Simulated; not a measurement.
# NbB2/SiC/NbB2: current against voltage, part 5 of 5

Wanted: I(V) for NbB2/SiC/NbB2. Both electrodes are NbB2 AlB2(0001); the barrier is SiC wurtzite(0001) (whole bilayers). In the first transport cell, after relaxation, the nearest pair of electrode and barrier is B–Si at 3.03 Å, along the normal, too long for a bond, at the lower face and B–Si at 2.92 Å, at a slant, too long for a bond, at the upper one. A gap without bonds adds to the barrier. All share a net of side 3.11 Å, which strains the lower electrode by +0.0 % and the barrier by +0.7 %, against typed lattice constants near PBE's. The first steps treat the bulk electrodes alone.

PBE DFT, plane waves, PAW files (the session's first sound run).

So far, transmission at the Fermi level (a spin, zone mean): step 5 (the open system: T(E)) 0.00911.

## Step 6: A repeat with changed settings: basis.xc_grid = 4 and basis.ecutwfc = "450 eV"

This step: PBE DFT, plane waves, PAW files; current against voltage, self-consistent between two reservoirs; changed: basis.xc_grid = 4, basis.ecutwfc = "450 eV".

This run repeats an earlier one, its twin (the current run, 12 atomic planes between the electrodes), with two settings changed (basis.xc_grid, basis.ecutwfc; files written aside). It is meant to test whether the numerical route changes the result or only the time and whether the cutoff is converged. Where the input is shown as a difference, that is against the step before, not the twin.

input.yaml

```yaml
crystal:
  lattice:
    - [3.11, 0.0, 0.0]
    - [-1.555, 2.6933390058, 0.0]
    - [0.0, 0.0, 78.6844224485]
  atoms:
    - { symbol: B, position: [0.33333333, 0.66666667, 0.0889629711] }
    - { symbol: B, position: [0.66666667, 0.33333333, 0.0889629711] }
    - { symbol: Nb, position: [0.0, 0.0, 0.1101222658] }
    - { symbol: B, position: [0.33333333, 0.66666667, 0.1312815606] }
    - { symbol: B, position: [0.66666667, 0.33333333, 0.1312815606] }
    - { symbol: Nb, position: [0.0, 0.0, 0.1524408553] }
    - { symbol: B, position: [0.33333333, 0.66666667, 0.17360015] }
    - { symbol: B, position: [0.66666667, 0.33333333, 0.17360015] }
    - { symbol: Nb, position: [0.0, 0.0, 0.1947594448] }
    - { symbol: B, position: [0.33333333, 0.66666667, 0.2159187395] }
    - { symbol: B, position: [0.66666667, 0.33333333, 0.2159187395] }
    - { symbol: Nb, position: [0.0, 0.0, 0.2370780342] }
    - { symbol: B, position: [0.33333333, 0.66666667, 0.258237329] }
    - { symbol: B, position: [0.66666667, 0.33333333, 0.258237329] }
    - { symbol: Nb, position: [0.0, 0.0, 0.2793966237] }
    - { symbol: B, position: [0.33333333, 0.66666667, 0.3005559184] }
    - { symbol: B, position: [0.66666667, 0.33333333, 0.3005559184] }
    - { symbol: Nb, position: [0.0, 0.0, 0.3217152132] }
    - { symbol: B, position: [0.33333333, 0.66666667, 0.3428745079] }
    - { symbol: B, position: [0.66666667, 0.33333333, 0.3428745079] }
    - { symbol: Nb, position: [0.0, 0.0, 0.3640338026] }
    - { symbol: B, position: [0.33333333, 0.66666667, 0.3848646104] }
    - { symbol: B, position: [0.66666667, 0.33333333, 0.3848608464] }
    - { symbol: C, position: [0.0, 0.0, 0.4189452823] }
    - { symbol: Si, position: [0.33333333, 0.66666667, 0.423431476] }
    - { symbol: C, position: [0.33333333, 0.66666667, 0.4489182481] }
    - { symbol: Si, position: [0.0, 0.0, 0.4560035286] }
    - { symbol: C, position: [0.0, 0.0, 0.4807272246] }
    - { symbol: Si, position: [0.33333333, 0.66666667, 0.4882523252] }
    - { symbol: C, position: [0.33333333, 0.66666667, 0.5129823838] }
    - { symbol: Si, position: [0.0, 0.0, 0.5200676643] }
    - { symbol: C, position: [0.0, 0.0, 0.5447913603] }
    - { symbol: Si, position: [0.33333333, 0.66666667, 0.5523164609] }
    - { symbol: C, position: [0.33333333, 0.66666667, 0.5770465195] }
    - { symbol: Si, position: [0.0, 0.0, 0.5849243891] }
    - { symbol: B, position: [0.33333333, 0.66666667, 0.6147769373] }
    - { symbol: B, position: [0.66666667, 0.33333333, 0.6141231315] }
    - { symbol: Nb, position: [0.0, 0.0, 0.6359661974] }
    - { symbol: B, position: [0.33333333, 0.66666667, 0.6571254921] }
    - { symbol: B, position: [0.66666667, 0.33333333, 0.6571254921] }
    - { symbol: Nb, position: [0.0, 0.0, 0.6782847868] }
    - { symbol: B, position: [0.33333333, 0.66666667, 0.6994440816] }
    - { symbol: B, position: [0.66666667, 0.33333333, 0.6994440816] }
    - { symbol: Nb, position: [0.0, 0.0, 0.7206033763] }
    - { symbol: B, position: [0.33333333, 0.66666667, 0.741762671] }
    - { symbol: B, position: [0.66666667, 0.33333333, 0.741762671] }
    - { symbol: Nb, position: [0.0, 0.0, 0.7629219658] }
    - { symbol: B, position: [0.33333333, 0.66666667, 0.7840812605] }
    - { symbol: B, position: [0.66666667, 0.33333333, 0.7840812605] }
    - { symbol: Nb, position: [0.0, 0.0, 0.8052405552] }
    - { symbol: B, position: [0.33333333, 0.66666667, 0.82639985] }
    - { symbol: B, position: [0.66666667, 0.33333333, 0.82639985] }
    - { symbol: Nb, position: [0.0, 0.0, 0.8475591447] }
    - { symbol: B, position: [0.33333333, 0.66666667, 0.8687184394] }
    - { symbol: B, position: [0.66666667, 0.33333333, 0.8687184394] }
    - { symbol: Nb, position: [0.0, 0.0, 0.8898777342] }
    - { symbol: B, position: [0.33333333, 0.66666667, 0.9110370289] }
    - { symbol: B, position: [0.66666667, 0.33333333, 0.9110370289] }
kpoints:
  mp_grid: { grid: [12, 12, 1] }
scf:
  occupations: { method: fermi_dirac, width: 0.1 }
  max_iter: 150
hamiltonian:
  xc: pbe
output:
  current_voltage:
    bias: [0.1, 0.8, 1.0, 1.8]
    kmesh: [18, 18]
    leads: [[9, 12], [46, 49]]
    electrode_ends: [21, 36]
  write_potential: true
  write_density: true
  volumetric_format: npy
basis:
  xc_grid: 4
  ecutwfc: "450 eV"
```

The run is started by

```sh
dft run input.yaml --threads 4 --pin off --max-ram 16384MiB --backend cpu --events-out ev --progress --plain --runs-dir out
```

Numbers of over 12 decimals in the logs are rounded to 6 here.

Log:

```text
[...]
Crystal: 58 atoms, lattice volume = 659.083 Å³
Basis set: ecut = 450 eV, 14565 PW (Γ), exchange–correlation on 96×96×2304 points (64 copies of the dense FFT grid, shifted against one another)
Bands: 221, of which v1, the nominal top of the filled ones, is band 163 counted from 1 (162 counted from 0)
Symmetry: 6 space group operations
[...]
k-points: 19 of 144 (time reversal used)
[...]
SCF iter   1: F=—  HF=-74068.869599 eV  |F-HF|=—  |Δ(HF+E_count)|=         —  Δρ=6.29e-3  dr2=6.11e1  ethr=1.77e-3  ⟨swp⟩=7.2  Hψ=20926  notcnv=0  defer=124
[...]
SCF iter  10: F=-74068.673644 eV  HF=-74068.673644 eV  |F-HF|=4.37e-8  |Δ(HF+E_count)|=   5.61e-8  Δρ=1.64e-6  dr2=6.26e-8  ethr=3.07e-11  ⟨swp⟩=16.1  Hψ=20371  notcnv=0
SCF 1 converged in 10 iterations: F = -74068.673644 eV  dr2 = 6.26e-8
[...]
bias +0 V, iteration  1: dr2 6.83e-2 eV, mean Fermi level 12.0216 eV
bias +0 V, iteration  2: dr2 2.11e-3 eV, mean Fermi level 12.0239 eV
bias +0 V, iteration  3: dr2 6.80e-4 eV, mean Fermi level 12.0233 eV
bias +0 V, iteration  4: dr2 5.80e-5 eV, mean Fermi level 12.0240 eV
bias +0 V, iteration  5: dr2 7.23e-6 eV, mean Fermi level 12.0238 eV
bias +0 V, iteration  6: dr2 2.15e-6 eV, mean Fermi level 12.0238 eV
bias +0 V, iteration  7: dr2 5.66e-7 eV, mean Fermi level 12.0238 eV
bias +0 V, iteration  8: dr2 1.15e-7 eV, mean Fermi level 12.0238 eV
bias +0 V, iteration  9: dr2 1.72e-8 eV, mean Fermi level 12.0238 eV
bias +0.1 V, iteration  1: dr2 1.61e1 eV, mean Fermi level 12.0220 eV
bias +0.1 V, iteration  2: dr2 1.23e0 eV, mean Fermi level 12.0253 eV
bias +0.1 V, iteration  3: dr2 6.19e-4 eV, mean Fermi level 12.0233 eV
bias +0.1 V, iteration  4: dr2 3.10e-5 eV, mean Fermi level 12.0240 eV
bias +0.1 V, iteration  5: dr2 4.17e-6 eV, mean Fermi level 12.0239 eV
bias +0.1 V, iteration  6: dr2 9.14e-7 eV, mean Fermi level 12.0238 eV
bias +0.1 V, iteration  7: dr2 4.51e-7 eV, mean Fermi level 12.0238 eV
bias +0.1 V, iteration  8: dr2 1.50e-7 eV, mean Fermi level 12.0238 eV
bias +0.1 V, iteration  9: dr2 2.07e-8 eV, mean Fermi level 12.0238 eV
bias +0.8 V, iteration  1: dr2 5.34e2 eV, mean Fermi level 12.0096 eV
bias +0.8 V, iteration  2: dr2 5.45e1 eV, mean Fermi level 12.0387 eV
bias +0.8 V, iteration  3: dr2 1.66e0 eV, mean Fermi level 12.0159 eV
bias +0.8 V, iteration  4: dr2 1.53e-2 eV, mean Fermi level 12.0177 eV
bias +0.8 V, iteration  5: dr2 3.25e-3 eV, mean Fermi level 12.0159 eV
bias +0.8 V, iteration  6: dr2 9.99e-4 eV, mean Fermi level 12.0177 eV
bias +0.8 V, iteration  7: dr2 1.41e-4 eV, mean Fermi level 12.0183 eV
bias +0.8 V, iteration  8: dr2 1.87e-5 eV, mean Fermi level 12.0185 eV
bias +0.8 V, iteration  9: dr2 6.15e-6 eV, mean Fermi level 12.0187 eV
bias +0.8 V, iteration 10: dr2 1.06e-6 eV, mean Fermi level 12.0187 eV
bias +0.8 V, iteration 11: dr2 9.38e-8 eV, mean Fermi level 12.0187 eV
bias +1 V, iteration  1: dr2 6.34e-3 eV, mean Fermi level 12.0188 eV
bias +1 V, iteration  2: dr2 2.59e-3 eV, mean Fermi level 12.0207 eV
bias +1 V, iteration  3: dr2 7.52e-4 eV, mean Fermi level 12.0198 eV
bias +1 V, iteration  4: dr2 1.67e-4 eV, mean Fermi level 12.0198 eV
bias +1 V, iteration  5: dr2 2.17e-5 eV, mean Fermi level 12.0195 eV
bias +1 V, iteration  6: dr2 3.60e-6 eV, mean Fermi level 12.0195 eV
bias +1 V, iteration  7: dr2 9.52e-7 eV, mean Fermi level 12.0195 eV
bias +1 V, iteration  8: dr2 1.92e-7 eV, mean Fermi level 12.0195 eV
bias +1 V, iteration  9: dr2 3.13e-8 eV, mean Fermi level 12.0195 eV
bias +1.8 V, iteration  1: dr2 9.10e-1 eV, mean Fermi level 12.0248 eV
bias +1.8 V, iteration  2: dr2 4.20e-2 eV, mean Fermi level 12.0314 eV
bias +1.8 V, iteration  3: dr2 4.31e-2 eV, mean Fermi level 12.0313 eV
bias +1.8 V, iteration  4: dr2 1.51e-3 eV, mean Fermi level 12.0323 eV
bias +1.8 V, iteration  5: dr2 3.28e-4 eV, mean Fermi level 12.0329 eV
bias +1.8 V, iteration  6: dr2 3.87e-4 eV, mean Fermi level 12.0333 eV
bias +1.8 V, iteration  7: dr2 1.07e-4 eV, mean Fermi level 12.0333 eV
bias +1.8 V, iteration  8: dr2 3.88e-5 eV, mean Fermi level 12.0332 eV
bias +1.8 V, iteration  9: dr2 9.65e-6 eV, mean Fermi level 12.0331 eV
bias +1.8 V, iteration 10: dr2 9.09e-7 eV, mean Fermi level 12.0331 eV
bias +1.8 V, iteration 11: dr2 4.80e-7 eV, mean Fermi level 12.0331 eV
bias +1.8 V, iteration 12: dr2 1.09e-7 eV, mean Fermi level 12.0331 eV
bias +1.8 V, iteration 13: dr2 4.69e-8 eV, mean Fermi level 12.0331 eV
transmission: 222 of 2220 steps passed
transmission: 446 of 2220 steps passed
[...]
transmission: 2294 of 2294 steps passed
[...]
SCF converged after 10 iterations
Free energy (F): -74068.673644 eV
[...]
Internal energy: -74068.146503 eV  (E = F + TS)
E sigma→0 (E₀):  -74068.410073 eV
Entropy (-TS):   -0.527141 eV (-9.089 meV/atom)
Fermi energy:    12.025981 eV
[...]
--- Band table (eV; the first three rows and the last of 19) ---
  k-point 0: bands = [... 159 lower, 11.1207, 11.2314, 11.4135, 11.4135, 11.5640, 11.5640, 11.5731, 11.5731, ... 54 higher]
  k-point 1: bands = [... 159 lower, 11.3745, 11.3928, 11.4632, 11.4787, 11.6911, 11.6950, 11.7014, 11.7079, ... 54 higher]
  k-point 2: bands = [... 159 lower, 11.4398, 11.4430, 11.5847, 11.5859, 11.8204, 11.8328, 12.0294, 12.0353, ... 54 higher]
  k-point 18: bands = [... 159 lower, 11.9360, 12.3063, 12.3232, 12.3409, 12.3414, 12.4160, 12.9041, 12.9558, ... 54 higher]
--- Current–voltage curve ---
[...]
electrodes : end at 30.28 and 48.32 Å
  density    : 292 bands, filled at a thermal energy of 1.000e-1 eV; current at 300 K
[...]
At 0 V the conductance is 7.1238e-7 S, 8.5048e12 S/m².
[...]
```

Elapsed: 52 min, on 4 threads of Arm Neoverse V1, shared host; peak memory 7.7 GiB; 3.2 h of CPU time.

This step gave:

- free energy: -74068.6736 eV
- conductance at zero bias: 8.50e12 S/m²

Checks by voltage:

```
bias (V)  current density (ampere/m²)  current on every other mesh point (ampere)  drop across the junction (V)  electrons moved  electrons in bound states  misfit, lower lead (eV)  misfit, upper lead (eV)  iterations
       0                            0                                           0                             0                0                          0                   0.0397                  0.02697           9
     0.1                      1.68e12                                     2.95e-7                       0.09744          1.89e-4                   0.001702                  0.03989                  0.02821           9
     0.8                      3.50e12                                     2.48e-7                         0.789        -0.001005                    0.02163                  0.04019                  0.03585          11
       1                      4.26e12                                     3.22e-7                        0.9871        -0.001696                    0.04148                  0.03997                  0.03868           9
     1.8                      5.69e12                                     4.71e-7                         1.778        -0.003179                     0.1836                  0.03969                  0.04635          13
```

Cell area 8.376 Å^2. Current through one cell against bias:

```
bias (V)  current through one cell (nA)
   0.000                              0
   0.100                            141
   0.800                            294
   1.000                            357
   1.800                            477
```

Bias 0 V. Table of transmission and channels, zone mean by energy, zero at the mean Fermi level:

```
energy (eV)  transmission  channels, left  channels, right
     -0.259        0.0106            1.15             1.15
     -0.233        0.0104            1.18             1.15
     -0.207        0.0119            1.16             1.16
     -0.181       0.00635            1.24             1.20
     -0.155       0.00591            1.29             1.29
     -0.129        0.0133            1.29             1.29
     -0.103        0.0140            1.33             1.33
     -0.078        0.0114            1.29             1.29
     -0.052       0.00802            1.29             1.29
     -0.026        0.0359            1.33             1.29
      0.000       0.00589            1.33             1.33
      0.026       0.00524            1.33             1.33
      0.052       0.00637            1.34             1.34
      0.078        0.0111            1.38             1.38
      0.103       0.00610            1.36             1.38
      0.129       0.00595            1.42             1.38
      0.155       0.00680            1.45             1.45
      0.181       0.00763            1.45             1.45
      0.207        0.0123            1.47             1.44
      0.233       0.00412            1.58             1.58
      0.259       0.00319            1.62             1.62
```

Bias 1.8 V. The transmission and channels, zone mean by energy, zero at the mean Fermi level:

```
energy (eV)  transmission  channels, left  channels, right
     -1.112        0.0119           0.231             1.18
     -1.034        0.0145           0.225             1.29
     -1.008       0.00921           0.151             1.29
     -0.905        6.7e-4           0.225             1.29
     -0.801        7.6e-4           0.194             1.38
     -0.698        6.9e-4            0.25             1.45
     -0.595       0.00124           0.435             1.62
     -0.517        0.0139           0.454             1.61
     -0.491       0.00286           0.509             1.69
     -0.388       0.00298           0.491             1.76
     -0.310       0.00364           0.602             1.76
     -0.207       0.00189           0.682             1.92
     -0.103       0.00311           0.719             1.94
      0.000        8.2e-4           0.830             2.00
      0.103        5.9e-4           0.830             1.92
      0.207        6.6e-4           0.923             2.13
      0.233        7.1e-4           0.960             2.13
      0.310        7.7e-4            1.07             2.00
      0.388       0.00111            1.03             1.94
      0.491       0.00129           0.978             1.77
      0.595       0.00310            1.05             1.81
      0.698        0.0160            1.16             1.87
      0.724        0.0181            1.24             1.81
      0.801        0.0188            1.33             1.79
      0.905       0.00189            1.33             1.88
      1.008        7.3e-4            1.38             1.82
      1.112        2.8e-4            1.58             1.71
```

Hartree potential energy less that at 0 V, planar mean against z:

```
z (Å)  0.1 V (eV)  0.8 V (eV)  1 V (eV)  1.8 V (eV)
    5      0.0424       0.335     0.420       0.772
   10      0.0499       0.394     0.495       0.907
   15      0.0498       0.394     0.495       0.908
   20      0.0494       0.393     0.494       0.906
   25      0.0491       0.393     0.494       0.908
   30      0.0445       0.382     0.482       0.892
   35      0.0319       0.295     0.343       0.477
   40    -0.00327     -0.0243   -0.0420      -0.163
   45     -0.0391      -0.347    -0.433      -0.785
   50     -0.0489      -0.406    -0.507      -0.891
   55     -0.0490      -0.401    -0.501      -0.885
   60     -0.0476      -0.389    -0.485      -0.859
   65     -0.0500      -0.407    -0.506      -0.896
   70     -0.0497      -0.404    -0.503      -0.888
   75     -0.0315      -0.260    -0.322      -0.563
```

The zero-bias conductance is 8.5e12 S/m² against 8.5e12 S/m² in the twin: no change within 1 %.

## Step 7: Results

```
conductance at zero bias  : 8.5e12 S/m²
current density at +0.1 V : 1.7e12 A/m²
current density at +0.8 V : 3.5e12 A/m²
current density at +1 V   : 4.3e12 A/m²
current density at +1.8 V : 5.6e12 A/m²
```

At 1.8 V the junction carries 5.6e12 A/m². Against the linear law (zero-bias conductance times bias) the currents are 2.0 (+0.1 V), 0.52 (+0.8 V), 0.50 (+1 V) and 0.37 (+1.8 V) times as large. At the Fermi level the layers of the barrier in the wide-window run (12 planes) hold from 0.0098 to 0.57 states an eV and atom. On every other mesh point the current differs by up to 109 %, and the leads' misfit reaches 46 meV; ratios near 1 within such errors aren't resolved. At +0.1 V, +0.8 V, +1 V and +1.8 V states bound at the junction, filled by the side they lie on, hold more charge than the bias moved, so the potential there rests on that rule. Between 97 and 99 % of the bias drops across the junction. No spin-orbit coupling, phonons, disorder or image charges enter; the interfaces are ordered, one cell wide and lattice-matched by strain. Semilocal gaps are too small, which can bring a band edge of the barrier nearer to the Fermi level than it is.

[Logs are printed without paths, hosts, clocks, repeated set-up lines and the standing remarks that a program may print on its own settings, such as how far it seeks lower states.]

[Hosts, paths, dates, database ids (printed as entryN), source tags and the programs' standing remarks are cut or masked in the printed files.]
